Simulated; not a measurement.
# Cd/MgO/TaN: the effect of an inserted layer, part 4 of 8

Aim: how does a layer inserted at one face change the conductance of Cd/MgO/TaN? The lower electrode is Cd hcp(0001), the upper one TaN rock salt(111); the barrier is MgO rock salt(111) (O and O faces). In the first transport cell, after relaxation, the nearest pair of electrode and barrier is Cd–O at 2.04 Å, along the normal, at the lower face and N–O at 3.13 Å, at a slant, too long for a bond, at the upper one. A gap without bonds adds to the barrier. Added layers are forced onto the same net, whatever their own spacing. All share a net of side 3.03 Å, which strains the lower electrode by +0.0 %, the upper one by -3.0 % and the barrier by +0.8 %, against typed lattice constants near PBE's. The first steps treat the bulk electrodes alone.

PBE DFT, plane waves, PAW files (the session's first sound run).

So far. Step 4 (Relaxing the interfaces, 15 atoms): The largest force component on a free atom ends at 0.038 eV/Å. At one or more of this run's solves the program warned of density in the dipole ramp over its bound, where dipole, forces and levels can be off.

## 5. T(E) of the junction, inserted clean, atomic planes in the barrier 7

This step: PBE DFT, plane waves, PAW files; ballistic transmission by layer matching between semi-infinite leads.

System of this step: Cd/MgO/TaN. The cell holds 33 atoms: 11 Cd, 4 O, 3 Mg, 8 N and 7 Ta. Its edges and angles: a = 3.030 Å, b = 3.030 Å, c = 73.045 Å, α = 90.0°, β = 90.0°, γ = 120.0°. Regions: left electrode, 11 atoms (11 Cd); barrier, 7 atoms (4 O and 3 Mg); right electrode, 15 atoms (8 N and 7 Ta). Vacuum lies along c.

The relaxed core is set between ideal electrode layers (this cell holds 7 atomic planes between the electrodes; where that differs from the relaxed slab, whole periods were copied in or cut out without a new relaxation), which the solver continues as semi-infinite leads. A wide energy window on a coarse mesh (12×12) shows where the Fermi level lies against the barrier's bands; the projected density of states shows how far the metals' states reach in.

input.yaml

```yaml
crystal:
  lattice:
    - [3.03, 0.0, 0.0]
    - [-1.515, 2.6240569735, 0.0]
    - [0.0, 0.0, 73.0447611123]
  atoms:
    - { symbol: Cd, position: [0.0, 0.0, 0.0958316503] }
    - { symbol: Cd, position: [0.33333333, 0.66666667, 0.1360977869] }
    - { symbol: Cd, position: [0.0, 0.0, 0.1763639235] }
    - { symbol: Cd, position: [0.33333333, 0.66666667, 0.2166300601] }
    - { symbol: Cd, position: [0.0, 0.0, 0.2568961967] }
    - { symbol: Cd, position: [0.33333333, 0.66666667, 0.2971623334] }
    - { symbol: Cd, position: [0.0, 0.0, 0.33742847] }
    - { symbol: Cd, position: [0.33333333, 0.66666667, 0.3776946066] }
    - { symbol: Cd, position: [0.0, 0.0, 0.4179607432] }
    - { symbol: Cd, position: [0.33333333, 0.66666667, 0.4582268798] }
    - { symbol: Cd, position: [0.0, 0.0, 0.4943501099] }
    - { symbol: O, position: [0.0, 0.0, 0.5223278544] }
    - { symbol: Mg, position: [0.33333333, 0.66666667, 0.5365231493] }
    - { symbol: O, position: [0.66666667, 0.33333333, 0.5541232615] }
    - { symbol: Mg, position: [0.0, 0.0, 0.5706940083] }
    - { symbol: O, position: [0.33333333, 0.66666667, 0.5869639567] }
    - { symbol: Mg, position: [0.66666667, 0.33333333, 0.6053619711] }
    - { symbol: O, position: [0.0, 0.0, 0.6183679585] }
    - { symbol: "N", position: [0.33333333, 0.66666667, 0.6538844878] }
    - { symbol: Ta, position: [0.66666667, 0.33333333, 0.6667038106] }
    - { symbol: "N", position: [0.0, 0.0, 0.6849703136] }
    - { symbol: Ta, position: [0.33333333, 0.66666667, 0.7032368166] }
    - { symbol: "N", position: [0.66666667, 0.33333333, 0.7215033196] }
    - { symbol: Ta, position: [0.0, 0.0, 0.7397698226] }
    - { symbol: "N", position: [0.33333333, 0.66666667, 0.7580363257] }
    - { symbol: Ta, position: [0.66666667, 0.33333333, 0.7763028287] }
    - { symbol: "N", position: [0.0, 0.0, 0.7945693317] }
    - { symbol: Ta, position: [0.33333333, 0.66666667, 0.8128358347] }
    - { symbol: "N", position: [0.66666667, 0.33333333, 0.8311023377] }
    - { symbol: Ta, position: [0.0, 0.0, 0.8493688407] }
    - { symbol: "N", position: [0.33333333, 0.66666667, 0.8676353437] }
    - { symbol: Ta, position: [0.66666667, 0.33333333, 0.8859018467] }
    - { symbol: "N", position: [0.0, 0.0, 0.9041683497] }
kpoints:
  mp_grid: { grid: [12, 12, 1] }
scf:
  occupations: { method: fermi_dirac, width: 0.1 }
  max_iter: 150
hamiltonian:
  xc: pbe
output:
  transmission:
    kmesh: [12, 12]
    e_range: [-4, 2]
    de: 0.1
    leads: [[4, 6], [25, 27]]
  dos: { projected: true, e_range: [-6, 5], de: 0.05 }
  write_potential: true
  write_density: true
  volumetric_format: npy
```

The run is started by

```sh
$ dft run input.yaml --threads 4 --pin off --max-ram 10240MiB --backend cpu --events-out ev --progress --plain --runs-dir out
```

Numbers of over 12 decimals in the logs are rounded to 6 here.

What it wrote:

```text
[...]
Crystal: 33 atoms, lattice volume = 580.771 Å³
Basis set: ecut = 420 eV, 11225 PW (Γ)
Bands: 243, of which v1, the nominal top of the filled ones, is band 203 counted from 1 (202 counted from 0)
Symmetry: 6 space group operations
[...]
k-points: 19 of 144 (time reversal used)
[...]
SCF iter   1: F=—  HF=-171456.419830 eV  |F-HF|=—  |Δ(HF+E_count)|=         —  Δρ=2.45e-2  dr2=1.21e3  ethr=1.77e-3  ⟨swp⟩=7.1  Hψ=18433  notcnv=0  defer=111
[...]
SCF iter  20: F=-171453.486755 eV  HF=-171453.486755 eV  |F-HF|=4.75e-8  |Δ(HF+E_count)|=   1.80e-8  Δρ=2.25e-6  dr2=5.59e-8  ethr=2.47e-11  ⟨swp⟩=11.8  Hψ=20498  notcnv=0
SCF 1 converged in 20 iterations: F = -171453.486755 eV  dr2 = 5.59e-8
[...]
transmission: 127 of 1254 steps passed
transmission: 251 of 1254 steps passed
[...]
transmission: 1254 of 1254 steps passed
WARN: The output density's exchange-correlation potential varies sharply where the density is thin. Do not read a vacuum level from v_tot or v_xc, or from such a field of the output density. On a cell that repeats whose density bears no net charge and no dipole along the vacuum's axis use v_es (v_loc + v_h of the components); under efield.dipole_correction with no amplitude use v_es + v_field, which holds any externa [...]
SCF converged after 20 iterations
Free energy (F): -171453.486755 eV
[...]
Internal energy: -171453.030696 eV  (E = F + TS)
E sigma→0 (E₀):  -171453.258725 eV
Entropy (-TS):   -0.456059 eV (-13.820 meV/atom)
Fermi energy:    11.238137 eV
[...]
--- Band table (eV; the first three rows and the last of 19) ---
  k-point 0: bands = [... 199 lower, 10.5600, 10.8016, 10.8016, 10.9292, 10.9292, 10.9796, 11.0769, 11.0769, ... 36 higher]
  k-point 1: bands = [... 199 lower, 10.6281, 10.6721, 10.7455, 10.7594, 10.9553, 11.0389, 11.1188, 11.1636, ... 36 higher]
  k-point 2: bands = [... 199 lower, 10.6462, 10.6940, 10.9093, 10.9369, 10.9371, 10.9862, 11.0139, 11.2718, ... 36 higher]
  k-point 18: bands = [... 199 lower, 11.7799, 11.8179, 11.8721, 11.9203, 12.1162, 12.1213, 12.1897, 12.1912, ... 36 higher]
--- Transmission ---
  basis      : 73 plane waves across, 66 finite elements along
  points     : 19, standing for a mesh of 12 x 12
  energies   : 61 from -4.000000 to 2.000000 eV about the Fermi level, 0.100000 eV apart; the leads are filled to 0.000000 eV, and channels, transmission and decay are at 0.000000 eV
  crystal 0  : Cd2, at the sites [4, 6], period 5.8825 Å, over 29.41 Å; its Hamiltonian steps by up to 64.3 meV: too much for a lead, lay more layers or, if its atoms are ordered, name the step of that order
    offset         : up to 0.0000 Å between an atom of the period and one for which it stands
    channels       : 6.319444e-1 a spin
    conductance    : none, the energies end too early or step too widely for 300 K: set another output.transmission.e_range or a lower de, or, where they end at an eighth of basis.ecutwfc, a higher one
    slowest decay  : 0.0665 /Å at (0.3333, 0.3333)
  crystal 1  : Ta1N1, at the sites [25, 27], period 2.6685 Å, over 18.68 Å; its Hamiltonian steps by up to 34.1 meV: too much for a lead, lay more layers or, if its atoms are ordered, name the step of that order
[...]
channels       : 1.625000e0 a spin
[...]
slowest decay  : 0.0309 /Å at (0.3333, 0.3333)
  junction   : crystal 0 to crystal 1, 20.24 to 56.55 Å
    transmission   : 9.323358e-2 a spin
[...]
```

The job ended after 5 min (4 threads of Arm Neoverse V1, shared host; peak memory 4.6 GiB; 20 min of CPU time).

This run has no spin polarisation although its electron count is odd.

Numbers from this step:

| Quantity | Value |
| --- | --- |
| free energy | -171453.4868 eV |
| Fermi energy | 11.24 eV |
| level to which the leads are filled | 0 eV from the Fermi level |
| transmission at the Fermi level (a spin, zone mean) | 0.09323 |
| channels of the lower lead | 0.6319 |
| channels of the upper lead | 1.625 |
| potential step in the lower lead | 64.3 meV |
| potential step in the upper lead | 34.1 meV |

One spin. The transmission, zone mean by energy, zero at the Fermi level:

```
energy (eV)  transmission, zone mean
      -4.00                   9.1e-6
      -3.80                  0.00431
      -3.60                   0.0387
      -3.40                   0.0148
      -3.20                  0.00354
      -3.00                   0.0165
      -2.80                   0.0386
      -2.70                    0.103
      -2.60                   0.0292
      -2.30                   0.0598
      -2.10                   0.0287
      -1.90                   0.0206
      -1.70                   0.0247
      -1.50                    0.107
      -1.30                   0.0167
      -1.10                    0.132
      -0.90                   0.0638
      -0.70                   0.0577
      -0.60                   0.0849
      -0.50                   0.0766
      -0.30                   0.0101
      -0.10                   0.0298
       0.00                   0.0932
       0.10                   0.0180
       0.30                   9.1e-4
       0.60                   2.0e-4
       0.80                   1.0e-4
       1.00                   6.0e-5
       1.20                   3.8e-5
       1.40                   2.8e-5
       1.60                   1.7e-5
       1.80                   5.9e-6
       2.00                   3.0e-6
```

One spin. The open channels, zone mean by energy, zero at the Fermi level:

```
energy (eV)  lower lead  upper lead
      -4.00       0.590       0.201
      -3.80       0.632       0.326
      -3.60       0.632       0.410
      -3.40       0.667       0.396
      -3.20       0.708       0.396
      -3.00       0.625       0.646
      -2.80       0.715       0.736
      -2.60       0.674       0.778
      -2.30       0.632       0.903
      -2.10       0.694       0.903
      -1.90       0.694       0.986
      -1.70       0.715        1.15
      -1.50       0.715        1.21
      -1.30       0.799        1.29
      -1.10       0.799        1.29
      -0.90       0.840        1.46
      -0.70       0.674         1.5
      -0.50       0.507        1.62
      -0.30       0.549        1.67
      -0.10       0.632        1.67
       0.00       0.632        1.62
       0.10       0.660        1.67
       0.30       0.910        1.81
       0.60       0.757        1.93
       0.80       0.799        2.06
       1.00        1.13        1.95
       1.20        1.02        2.08
       1.40        1.13        1.95
       1.60        1.11        1.85
       1.80        1.19        1.69
       2.00        1.24        1.65
```

Transmission over k1 and k2. At 0.0000 eV from the Fermi level; zeros and values more than six decades under the largest are shown at that floor.

log10 of the mean of each cell; the least values stand at a floor. Values, 12 rows by 12 columns:
```
-6.1 -6.1 -6.1 -6.1 -6.1 -6.1 -6.1 -6.1 -6.1 -3.8 -3.8 -6.1
-4.1 -6.1 -6.1 -2.4 -2.3 -2.4 -6.1 -6.1 -4.1 -3.8 -6.1 -3.8
-3.5 -6.1 -2.4 -1.5 -0.1 -0.1 -1.5 -2.4 -6.1 -3.5 -3.8 -3.8
-4.1 -6.1 -2.3 -0.1 -0.4 -0.8 -0.4 -0.1 -2.3 -6.1 -4.1 -6.1
-6.1 -6.1 -2.4 -0.1 -0.8 -2.1 -2.1 -0.8 -0.1 -2.4 -6.1 -6.1
-3.1 -6.1 -6.1 -1.5 -0.4 -2.1 -0.9 -2.1 -0.4 -1.5 -6.1 -6.1
-6.1 -6.1 -6.1 -2.4 -0.1 -0.8 -2.1 -2.1 -0.8 -0.1 -2.4 -6.1
-4.1 -6.1 -4.1 -6.1 -2.3 -0.1 -0.4 -0.8 -0.4 -0.1 -2.3 -6.1
-3.5 -3.8 -3.8 -3.5 -6.1 -2.4 -1.5 -0.1 -0.1 -1.5 -2.4 -6.1
-4.1 -3.8 -6.1 -3.8 -4.1 -6.1 -6.1 -2.4 -2.3 -2.4 -6.1 -6.1
-6.1 -6.1 -3.8 -3.8 -6.1 -6.1 -6.1 -6.1 -6.1 -6.1 -6.1 -6.1
-3.1 -6.1 -4.1 -3.5 -4.1 -6.1 -3.1 -6.1 -4.1 -3.5 -4.1 -6.1
```
Columns: k1 (b1) from -0.5 to 0.417; rows upwards: k2 (b2) from -0.5 to 0.417.

Open channels of the lower lead over k1 and k2. At 0.0000 eV from the Fermi level.

Ten even steps from '_' (0.00) to '@' (2.00):
```
__________________++++__
++____++++++____++++__++
++__++++++++++++__++++++
++__++++++++++++++__++__
____++++++++++++++++____
@@____++++++++++++++____
______++++++++++++++++__
++__++__++++++++++++++__
++++++++__++++++++++++__
++++__++++____++++++____
____++++________________
@@__++++++__@@__++++++__
```
Columns: k1 (b1) from -0.5 to 0.417; rows upwards: k2 (b2) from -0.5 to 0.417.

Open channels of the upper lead over k1 and k2. At 0.0000 eV from the Fermi level.

Values, 12 rows by 12 columns:
```
1.00 1.00 1.00 2.00 2.00 1.00 1.00 1.00 1.00 1.00 1.00 1.00
2.00 1.00 1.00 2.00 1.00 2.00 1.00 1.00 2.00 1.00 0.00 1.00
1.00 2.00 2.00 2.00 2.00 2.00 2.00 2.00 2.00 1.00 1.00 1.00
2.00 2.00 1.00 2.00 3.00 3.00 3.00 2.00 1.00 2.00 2.00 1.00
1.00 1.00 2.00 2.00 3.00 3.00 3.00 3.00 2.00 2.00 1.00 1.00
1.00 1.00 1.00 2.00 3.00 3.00 3.00 3.00 3.00 2.00 1.00 1.00
1.00 1.00 1.00 2.00 2.00 3.00 3.00 3.00 3.00 2.00 2.00 1.00
2.00 1.00 2.00 2.00 1.00 2.00 3.00 3.00 3.00 2.00 1.00 2.00
1.00 1.00 1.00 1.00 2.00 2.00 2.00 2.00 2.00 2.00 2.00 2.00
2.00 1.00 0.00 1.00 2.00 1.00 1.00 2.00 1.00 2.00 1.00 1.00
1.00 1.00 1.00 1.00 1.00 1.00 1.00 1.00 2.00 2.00 1.00 1.00
1.00 1.00 2.00 1.00 2.00 1.00 1.00 1.00 2.00 1.00 2.00 1.00
```
Columns: k1 (b1) from -0.5 to 0.417; rows upwards: k2 (b2) from -0.5 to 0.417.

Projected DOS an atom over height of the atomic layer and energy from the Fermi level. Layers: Cd Cd Cd Cd Cd Cd Cd Cd Cd Cd Cd O Mg O Mg O Mg O N Ta N Ta N Ta N Ta N Ta N Ta N Ta N; projections on atoms miss part of the total, and the computed bands can run out at the top of the range; a column is the mean of 3 neighbouring layers, the last of those left over.

Ten even steps from '0' (0.00 states/eV) to '9' (1.82 states/eV), each cell a mean:
```
00000013231
00000003233
00000013233
00000045362
00000036362
00000024342
00000024243
00000033232
00000012232
01000213121
00021902121
00054702121
00034501111
11122301115
11121301013
11121310013
11122371001
11112240002
11110000002
11100010100
11100031111
11100022322
```
Columns: height of the atomic layer (Å) from 9.94 to 64.7 (not evenly spaced); rows upwards: energy from the Fermi level (eV) from -6 to 5.

At the Fermi level the transmission is 0.093, as a zone mean for one spin on this coarse mesh. At the Fermi level the layers of this cell's barrier hold from 0.0011 to 2.5 states an eV and atom. In the worse lead the potential repeats within 64 meV, which the program flags as too much for a lead, so G carries that doubt.

[end of part 4 of 8]

[Logs are printed without paths, hosts, clocks, repeated set-up lines and the standing remarks that a program may print on its own settings, such as how far it seeks lower states.]

[Hosts, paths, dates, database ids (printed as entryN), source tags and the programs' standing remarks are cut or masked in the printed files.]
